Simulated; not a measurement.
**Mg on Al(100): change of the work function**

Aim: the work function of Al(100) at several coverages of Mg (hollow site), and the dipole that each adsorbate carries.

Method: plane-wave DFT, PBE-D3(BJ), built-in PAW, in the first sound run; inputs show where later runs differ.

Most raw output is cut from this account.

**1. The starting structure**

The cell holds 4 atoms: 4 Al. Its edges and angles: a = 2.864 Å, b = 2.864 Å, c = 24.075 Å, α = 90.0°, β = 90.0°, γ = 90.0°. Vacuum lies along c.

**2. The clean slab**

The bare slab comes first, as the zero from which every change is counted. The two lowest layers are held at bulk places and the upper ones relax. The dipole correction removes the false field that a one-sided slab makes across the periodic vacuum, so each face gets a flat vacuum level of its own.

Input file input.yaml:

```yaml
crystal:
  lattice:
    - [2.8637824638, 0.0, 0.0]
    - [0.0, 2.8637824638, 0.0]
    - [0.0, 0.0, 24.075]
  atoms:
    - { symbol: Al, position: [0.5, 0.5, 0.3738317757] }
    - { symbol: Al, position: [0.0, 0.0, 0.4579439252] }
    - { symbol: Al, position: [0.5, 0.5, 0.5420560748] }
    - { symbol: Al, position: [0.0, 0.0, 0.6261682243] }
kpoints:
  mp_grid: { grid: [10, 10, 1] }
hamiltonian:
  xc: pbe
  dispersion: d3bj
scf:
  occupations: { method: fermi_dirac, width: 0.1 }
  convergence: { dr2_threshold: 1.0e-08 }
efield:
  axis: 3
  dipole_correction: true
  ramp_position: 0.97
  ramp_width: 0.06
relax:
  f_tol: 0.02
  max_steps: 60
  constraints: [{ sites: [0, 1] }]
output:
  write_potential: true
  write_density: true
  volumetric_format: npy
```

Command:

```bash
$ dft run input.yaml --threads 4 --pin off --max-ram 6144MiB --backend cpu --events-out ev --progress --plain --runs-dir out
```

Elapsed: 12 s, on 4 threads of Arm Neoverse N1, shared host; peak memory 0.38 GiB; 25 s of CPU time.

Relaxation path:

```csv
step,energy less that of the first step (eV),largest force component (eV/Å)
1,0.0000,0.0864
2,-0.0040,0.0362
3,-0.0050,0.0065
```

The run keeps the 8 symmetry operations that it works with, so distortions that break them were not tested.

The atoms that moved most (Å):

```csv
atom,dx,dy,dz,length
Al4,0.000,0.000,0.072,0.072
Al3,0.000,0.000,0.046,0.046
```

Final coordinates:

```xyz
4
Lattice="2.8638 0.0000 0.0000 0.0000 2.8638 0.0000 0.0000 0.0000 24.0750" Properties=species:S:1:pos:R:3
Al    1.4319    1.4319    9.0000
Al    0.0000    0.0000   11.0250
Al    1.4319    1.4319   13.0956
Al    0.0000    0.0000   15.1465
```

This step gave:

| Quantity | Value |
| --- | --- |
| energy at zero smearing | -2149.9511 eV |
| work function, upper face | 4.329 eV |
| dipole along the normal | 3.45e-4 e·Å |

Running mean over 2.025 Å of the planar mean; the ramp of the sawtooth is left out. Table of electron's electrostatic potential energy less the Fermi level by z:

```csv
z (Å),electron's electrostatic potential energy less the Fermi level (eV)
3.0,4.34
3.5,4.34
4.0,4.34
4.5,4.33
5.0,4.33
5.5,4.32
6.0,4.27
6.5,4.10
7.0,3.55
7.5,1.92
8.0,-0.458
8.5,-2.75
9.0,-4.11
9.5,-4.47
10.0,-4.57
10.5,-4.63
11.0,-4.62
11.5,-4.51
12.0,-4.48
12.5,-4.49
13.0,-4.57
13.5,-4.54
14.0,-4.47
14.5,-4.39
15.0,-4.23
15.5,-3.28
16.0,-1.16
16.5,1.26
17.0,3.20
17.5,3.99
18.0,4.23
18.5,4.30
19.0,4.32
19.5,4.33
20.0,4.33
20.5,4.33
21.0,4.33
```

The relaxation took 3 steps and lowered the energy by 0.0050 eV; the largest force on the free atoms ends at 0.0065 eV/Å.

The work function of the upper face is 4.33 eV.

**3. The covered slab, k-mesh 4×4×1, coverage 0.111 ML**

System of this step: Mg/Al(100). The cell holds 37 atoms: 36 Al and 1 Mg. Its edges and angles: a = 8.591 Å, b = 8.591 Å, c = 26.009 Å, α = 90.0°, β = 90.0°, γ = 90.0°. Vacuum lies along c.

The clean slab as it ended is repeated in the plane and the adsorbate is set on one face; the cell's size fixes the coverage, and the k-mesh shrinks with it to keep the sampling density about even. Adsorbate and upper layers relax, since the dipole depends on the height.

Input file input.yaml:

```yaml
crystal:
  lattice:
    - [8.5913473914, 0.0, 0.0]
    - [0.0, 8.5913473914, 0.0]
    - [0.0, 0.0, 26.0085902404]
  atoms:
    - { symbol: Al, position: [0.1666666667, 0.1666666667, 0.3460395168] }
    - { symbol: Al, position: [0.0, 0.0, 0.4238984081] }
    - { symbol: Al, position: [0.1666666667, 0.1666666667, 0.5035117758] }
    - { symbol: Al, position: [0.0, 0.0, 0.5823653243] }
    - { symbol: Al, position: [0.1666666667, 0.5, 0.3460395168] }
    - { symbol: Al, position: [0.0, 0.3333333333, 0.4238984081] }
    - { symbol: Al, position: [0.1666666667, 0.5, 0.5035117758] }
    - { symbol: Al, position: [0.0, 0.3333333333, 0.5823653243] }
[... 25 atom lines left out ...]
    - { symbol: Al, position: [0.6666666667, 0.6666666667, 0.4238984081] }
    - { symbol: Al, position: [0.8333333333, 0.8333333333, 0.5035117758] }
    - { symbol: Al, position: [0.6666666667, 0.6666666667, 0.5823653243] }
    - { symbol: Mg, position: [0.1666666667, 0.1666666667, 0.6539604832] }
kpoints:
  mp_grid: { grid: [4, 4, 1] }
hamiltonian:
  xc: pbe
  dispersion: d3bj
scf:
  occupations: { method: fermi_dirac, width: 0.1 }
  convergence: { dr2_threshold: 1.0e-08 }
efield:
  axis: 3
  dipole_correction: true
  ramp_position: 0.97
  ramp_width: 0.06
relax:
  f_tol: 0.02
  max_steps: 60
  constraints:
    - { sites: [0, 1, 4, 5, 8, 9, 12, 13, 16, 17, 20, 21, 24, 25, 28, 29, 32, 33] }
output:
  bader: true
  write_potential: true
  write_density: true
  volumetric_format: npy
```

The job ended after 6.7 min (4 threads; peak memory 3.5 GiB; 21 min of CPU time).

The steps of the relaxation:

```csv
step,energy less that of the first step (eV),largest force component (eV/Å)
1,0.0000,0.3426
2,-0.2506,0.1058
3,-0.2544,0.0346
4,-0.2549,0.0058
```

Forces are held to the 8 operations that the run works with; a distortion that breaks them can't arise in this run.

The atoms that moved most (Å):

```csv
atom,dx,dy,dz,length
Al4,-0.075,-0.075,-0.156,0.189
Al8,-0.075,0.075,-0.156,0.189
Al16,0.075,-0.075,-0.156,0.189
Al20,0.075,0.075,-0.156,0.189
Mg37,0.000,0.000,-0.181,0.181
Al36,0.000,0.000,-0.135,0.135
Al28,0.000,-0.002,-0.134,0.134
Al32,0.000,0.002,-0.134,0.134
```

The relaxed structure:

```cif
data_structure
_symmetry_space_group_name_H-M 'P 1'
_symmetry_Int_Tables_number 1
_cell_length_a 8.5913
_cell_length_b 8.5913
_cell_length_c 26.0086
_cell_angle_alpha 90.000
_cell_angle_beta 90.000
_cell_angle_gamma 90.000
_cell_volume 1919.73
loop_
_atom_site_label
_atom_site_type_symbol
_atom_site_fract_x
_atom_site_fract_y
_atom_site_fract_z
_atom_site_occupancy
Al1 Al 0.16667 0.16667 0.34604 1
Al2 Al 0.00000 0.00000 0.42390 1
Al3 Al 0.16667 0.16667 0.50233 1
Al4 Al 0.99127 0.99127 0.57635 1
Al5 Al 0.16667 0.50000 0.34604 1
Al6 Al 0.00000 0.33333 0.42390 1
Al7 Al 0.16667 0.50084 0.49966 1
Al8 Al 0.99127 0.34207 0.57635 1
Al9 Al 0.16667 0.83333 0.34604 1
Al10 Al 0.00000 0.66667 0.42390 1
Al11 Al 0.16667 0.83249 0.49966 1
Al12 Al 0.99977 0.66667 0.57722 1
Al13 Al 0.50000 0.16667 0.34604 1
Al14 Al 0.33333 0.00000 0.42390 1
Al15 Al 0.50084 0.16667 0.49966 1
Al16 Al 0.34207 0.99127 0.57635 1
Al17 Al 0.50000 0.50000 0.34604 1
Al18 Al 0.33333 0.33333 0.42390 1
Al19 Al 0.50146 0.50146 0.49896 1
Al20 Al 0.34207 0.34207 0.57635 1
Al21 Al 0.50000 0.83333 0.34604 1
Al22 Al 0.33333 0.66667 0.42390 1
Al23 Al 0.50146 0.83187 0.49896 1
Al24 Al 0.33356 0.66667 0.57722 1
Al25 Al 0.83333 0.16667 0.34604 1
Al26 Al 0.66667 0.00000 0.42390 1
Al27 Al 0.83249 0.16667 0.49966 1
Al28 Al 0.66667 0.99977 0.57722 1
Al29 Al 0.83333 0.50000 0.34604 1
Al30 Al 0.66667 0.33333 0.42390 1
Al31 Al 0.83187 0.50146 0.49896 1
Al32 Al 0.66667 0.33356 0.57722 1
Al33 Al 0.83333 0.83333 0.34604 1
Al34 Al 0.66667 0.66667 0.42390 1
Al35 Al 0.83187 0.83187 0.49896 1
Al36 Al 0.66667 0.66667 0.57716 1
Mg37 Mg 0.16667 0.16667 0.64699 1
```

This step gave:

| Quantity | Value |
| --- | --- |
| energy at zero smearing | -21273.8006 eV |
| work function, upper face | 3.564 eV |
| work function, lower face | 4.316 eV |
| dipole along the normal | 0.3070 e·Å |
| step between the vacuum levels | -0.7526 eV |

Running mean over 2.025 Å of the planar mean; the ramp of the sawtooth is left out. Electron's electrostatic potential energy less the Fermi level against z:

```csv
z (Å),electron's electrostatic potential energy less the Fermi level (eV)
3.5,4.32
4.0,4.32
4.5,4.31
5.0,4.31
5.5,4.30
6.0,4.25
6.5,4.08
7.0,3.51
7.5,1.89
8.0,-0.509
8.5,-2.82
9.0,-4.18
9.5,-4.51
10.0,-4.57
10.5,-4.59
11.0,-4.63
11.5,-4.75
12.0,-4.78
12.5,-4.76
13.0,-4.65
13.5,-4.65
14.0,-4.64
14.5,-4.59
15.0,-4.28
15.5,-3.13
16.0,-1.29
16.5,0.729
17.0,2.15
17.5,2.71
18.0,3.15
18.5,3.42
19.0,3.51
19.5,3.55
20.0,3.56
20.5,3.56
21.0,3.56
21.5,3.56
22.0,3.56
22.5,3.56
```

The relaxation took 4 steps and lowered the energy by 0.25 eV; the largest force on the free atoms ends at 0.0058 eV/Å.

The covered face has 3.56 eV, -0.77 eV against the clean one; the bare back face has moved by -0.02 eV, a measure of how thin the slab is.

**4. The covered slab, k-mesh 5×5×1, coverage 0.25 ML**

System of this step: Mg/Al(100). The cell holds 17 atoms: 16 Al and 1 Mg. Its edges and angles: a = 5.728 Å, b = 5.728 Å, c = 26.009 Å, α = 90.0°, β = 90.0°, γ = 90.0°. Vacuum lies along c.

Another coverage, to see how the dipoles act on each other as their distance changes.

Input file input.yaml:

```yaml
crystal:
  lattice:
    - [5.7275649276, 0.0, 0.0]
    - [0.0, 5.7275649276, 0.0]
    - [0.0, 0.0, 26.0085902404]
  atoms:
    - { symbol: Al, position: [0.25, 0.25, 0.3460395168] }
    - { symbol: Al, position: [0.0, 0.0, 0.4238984081] }
    - { symbol: Al, position: [0.25, 0.25, 0.5035117758] }
    - { symbol: Al, position: [0.0, 0.0, 0.5823653243] }
    - { symbol: Al, position: [0.25, 0.75, 0.3460395168] }
    - { symbol: Al, position: [0.0, 0.5, 0.4238984081] }
    - { symbol: Al, position: [0.25, 0.75, 0.5035117758] }
    - { symbol: Al, position: [0.0, 0.5, 0.5823653243] }
    - { symbol: Al, position: [0.75, 0.25, 0.3460395168] }
    - { symbol: Al, position: [0.5, 0.0, 0.4238984081] }
    - { symbol: Al, position: [0.75, 0.25, 0.5035117758] }
    - { symbol: Al, position: [0.5, 0.0, 0.5823653243] }
    - { symbol: Al, position: [0.75, 0.75, 0.3460395168] }
    - { symbol: Al, position: [0.5, 0.5, 0.4238984081] }
    - { symbol: Al, position: [0.75, 0.75, 0.5035117758] }
    - { symbol: Al, position: [0.5, 0.5, 0.5823653243] }
    - { symbol: Mg, position: [0.25, 0.25, 0.6539604832] }
kpoints:
  mp_grid: { grid: [5, 5, 1] }
hamiltonian:
  xc: pbe
  dispersion: d3bj
scf:
  occupations: { method: fermi_dirac, width: 0.1 }
  convergence: { dr2_threshold: 1.0e-08 }
efield:
  axis: 3
  dipole_correction: true
  ramp_position: 0.97
  ramp_width: 0.06
relax:
  f_tol: 0.02
  max_steps: 60
  constraints: [{ sites: [0, 1, 4, 5, 8, 9, 12, 13] }]
output:
  bader: true
  dos: { projected: true, e_range: [-8, 4] }
  write_potential: true
  write_density: true
  volumetric_format: npy
  elf: true
```

The job ended after 2 min (4 threads; peak memory 1.2 GiB; 5.9 min of CPU time).

Step by step:

```csv
step,energy less that of the first step (eV),largest force component (eV/Å)
1,0.0000,0.3811
2,-0.0823,0.1564
3,-0.0866,0.0312
4,-0.0868,0.0028
```

Forces are held to the 8 operations that the run works with; a distortion that breaks them can't arise in this run.

The atoms that moved most (Å):

```csv
atom,dx,dy,dz,length
Al16,0.058,0.058,-0.020,0.085
Al8,-0.058,0.058,-0.020,0.085
Al12,0.058,-0.058,-0.020,0.085
Al4,-0.058,-0.058,-0.020,0.085
Al3,0.000,0.000,0.067,0.067
Al15,0.000,0.000,-0.062,0.062
Mg17,0.000,0.000,-0.019,0.019
Al11,0.000,0.000,0.006,0.006
```

The relaxed structure:

```cif
data_structure
_symmetry_space_group_name_H-M 'P 1'
_symmetry_Int_Tables_number 1
_cell_length_a 5.7276
_cell_length_b 5.7276
_cell_length_c 26.0086
_cell_angle_alpha 90.000
_cell_angle_beta 90.000
_cell_angle_gamma 90.000
_cell_volume 853.21
loop_
_atom_site_label
_atom_site_type_symbol
_atom_site_fract_x
_atom_site_fract_y
_atom_site_fract_z
_atom_site_occupancy
Al1 Al 0.25000 0.25000 0.34604 1
Al2 Al 0.00000 0.00000 0.42390 1
Al3 Al 0.25000 0.25000 0.50609 1
Al4 Al 0.98980 0.98980 0.58158 1
Al5 Al 0.25000 0.75000 0.34604 1
Al6 Al 0.00000 0.50000 0.42390 1
Al7 Al 0.25000 0.75000 0.50373 1
Al8 Al 0.98980 0.51020 0.58158 1
Al9 Al 0.75000 0.25000 0.34604 1
Al10 Al 0.50000 0.00000 0.42390 1
Al11 Al 0.75000 0.25000 0.50373 1
Al12 Al 0.51020 0.98980 0.58158 1
Al13 Al 0.75000 0.75000 0.34604 1
Al14 Al 0.50000 0.50000 0.42390 1
Al15 Al 0.75000 0.75000 0.50113 1
Al16 Al 0.51020 0.51020 0.58158 1
Mg17 Mg 0.25000 0.25000 0.65322 1
```

Numbers from this step:

| Property | Result |
| --- | --- |
| energy at zero smearing | -10523.6231 eV |
| work function, upper face | 3.152 eV |
| work function, lower face | 4.290 eV |
| dipole along the normal | 0.2064 e·Å |
| step between the vacuum levels | -1.139 eV |

The density of states has structure finer than the step of the table below, so its rows give means over 0.25 eV, whole bins alone (the curve runs from -8 to 1.98 eV). Peaks (eV: height): -0.420: 17.4, -0.150: 14.3, -0.090: 14.3, 0.270: 18.6, 0.510: 19.0, 1.650: 24.1, 1.830: 14.4.

Density of states against energy, zero at the Fermi level; means over each step:

```csv
energy (eV),density of states (states/eV a cell)
-7.75,4.07
-7.50,4.01
-7.25,2.43
-7.00,2.94
-6.75,3.88
-6.50,3.67
-6.25,4.86
-6.00,5.79
-5.75,4.29
-5.50,3.27
-5.25,1.99
-5.00,4.73
-4.75,6.45
-4.50,4.79
-4.25,6.11
-4.00,7.81
-3.75,5.22
-3.50,4.92
-3.25,4.33
-3.00,6.80
-2.75,7.55
-2.50,4.11
-2.25,8.55
-2.00,7.55
-1.75,9.05
-1.50,6.46
-1.25,5.76
-1.00,6.42
-0.75,6.14
-0.50,10.5
-0.25,8.20
0.00,6.42
0.25,9.88
0.50,12.6
0.75,3.13
1.00,7.78
1.25,6.64
1.50,3.74
1.75,10.8
```

Projected DOS per atom over height of the atomic layer and energy from the Fermi level. Layers: Al4 Al4 Al4 Al4 Mg from below.

Ten even steps from '0' (0.016 states/eV) to '9' (0.882 states/eV), each cell a mean:
```
75571
42230
33344
77779
42254
74473
42241
53351
55552
53452
53350
32230
23330
44451
33340
22230
12210
34430
22220
22220
12210
12220
```
Columns: height of the atomic layer (Å) from 9 to 17.0 (not evenly spaced); rows upwards: energy from the Fermi level (eV) from -7.96 to 1.95.

Electrostatic potential energy in the ca plane at fractional y = 0.250, with atoms of Al and Mg within 0.2 Å of it. With pseudopotentials it is smooth inside the atoms' cores, unlike the true potential.

Ten even steps from '0' (-19 eV) to '9' (4 eV), each cell a mean:
```
87667888788886678888889999999999999999999999
74113688888751125888899999999999999999999999
50230378998611312789999999999999999999999999
40451278998504621689999999999999999999999999
50220378998611312789999999999999999999999999
74113688888752125888899999999999999999999999
87667888788876678888889999999999999999999999
98778888778887778888888888889999999999999999
86445788888874346888888654678999999999999999
62011478888730103789986200257899999999999999
40451278998612531589984000047899999999999999
40451278998612531589984000047899999999999999
62011478888730103789986200257899999999999999
86445788888875347888888655678999999999999999
98778888778887778888888888889999999999999999
```
Columns run along c (16.0 Å, from fractional 0.31 to 0.92 of the cell; values clipped at the 3rd and 97th percentile), rows up along a (5.7 Å). Atoms in or near the plane, at fractional coordinates: Al at (0.35, 0.25), Al at (0.51, 0.25), Al at (0.35, 0.75), Al at (0.50, 0.75), Mg at (0.65, 0.25).

ELF in the ca plane at fractional y = 0.250, with atoms of Al and Mg within 0.2 Å of it. It is the smooth field of the valence electrons, not physical close to the nuclei.

Ten even steps from '0' (0.00) to '9' (0.85), each cell a mean:
```
89987667766677777666666655544321100000000000
99756665555675467654444332211100000000000000
95112554334641015543222110000000000000000000
93341443224631203532211100000000000000000000
95212554334651015543322110000000000000000000
99756665555675467654444332211100000000000000
89987667766677777666666655544332100000000000
78987677766667777666777654567764310000000000
89887766655677677665666311147887531000000000
97424654444663236654442133115998642100000000
94231453224640203542221343414999753100000000
94231453224640203542221343414999753100000000
97424654444663136654442133115998642100000000
89987766655677677665666310147887531000000000
78987677776667777666777754567764310000000000
```
Columns run along c (16.0 Å, from fractional 0.31 to 0.92 of the cell), rows up along a (5.7 Å). Atoms in or near the plane, at fractional coordinates: Al at (0.35, 0.25), Al at (0.51, 0.25), Al at (0.35, 0.75), Al at (0.50, 0.75), Mg at (0.65, 0.25).

Valence density in the ca plane at fractional y = 0.250, with atoms of Al and Mg within 0.2 Å of it. It is the smooth field of the valence electrons, not physical close to the nuclei.

Ten steps, logarithmic in the rise over the least value, from '0' (0 e/Å³) to '9' (16 e/Å³), each cell a mean:
```
11111111111111111111111000000000000000000000
11111111111111111111110000000000000000000000
11111111111111011111000000000000000000000000
11001111111110001111000000000000000000000000
11111111111111011111000000000000000000000000
11111111111111111111110000000000000000000000
11111111111111111111111000000000000000000000
01111111111111111111111100000000000000000000
11111111111111111111111111000000000000000000
11111111111111111111111366300000000000000000
11001111111110001111111699610000000000000000
11001111111110001111111699610000000000000000
11111111111111111111111255200000000000000000
11111111111111111111111111000000000000000000
01111111111111111111111100000000000000000000
```
Columns run along c (16.0 Å, from fractional 0.31 to 0.92 of the cell), rows up along a (5.7 Å). Atoms in or near the plane, at fractional coordinates: Al at (0.35, 0.25), Al at (0.51, 0.25), Al at (0.35, 0.75), Al at (0.50, 0.75), Mg at (0.65, 0.25).

The relaxation took 4 steps and lowered the energy by 0.087 eV; the largest force on the free atoms ends at 0.0028 eV/Å.

By hand: a sheet of dipoles makes a step −p/(ε₀A) in the electron's potential. With e/ε₀ = 180.95 V·Å, p = 0.2064 e·Å and A = 32.80 Å², that is −180.95 × (0.2064) / 32.80 = -1.139 eV, and the two vacuum levels of the run differ by -1.139 eV.

The covered face has 3.15 eV, -1.18 eV against the clean one; the bare back face has moved by -0.05 eV, a measure of how thin the slab is.

(Part 1 of 2 ends here.)

[Logs are printed without paths, hosts, clocks, repeated set-up lines and the standing remarks that a program may print on its own settings, such as how far it seeks lower states.]

[Hosts, paths, dates, database ids (printed as entryN), source tags and the programs' standing remarks are cut or masked in the printed files.]

[Maps of the electrostatic potential energy from the program leave out the sawtooth potential of an applied field or a dipole correction, so their vacuum need not be flat; planar profiles and work functions include it.]
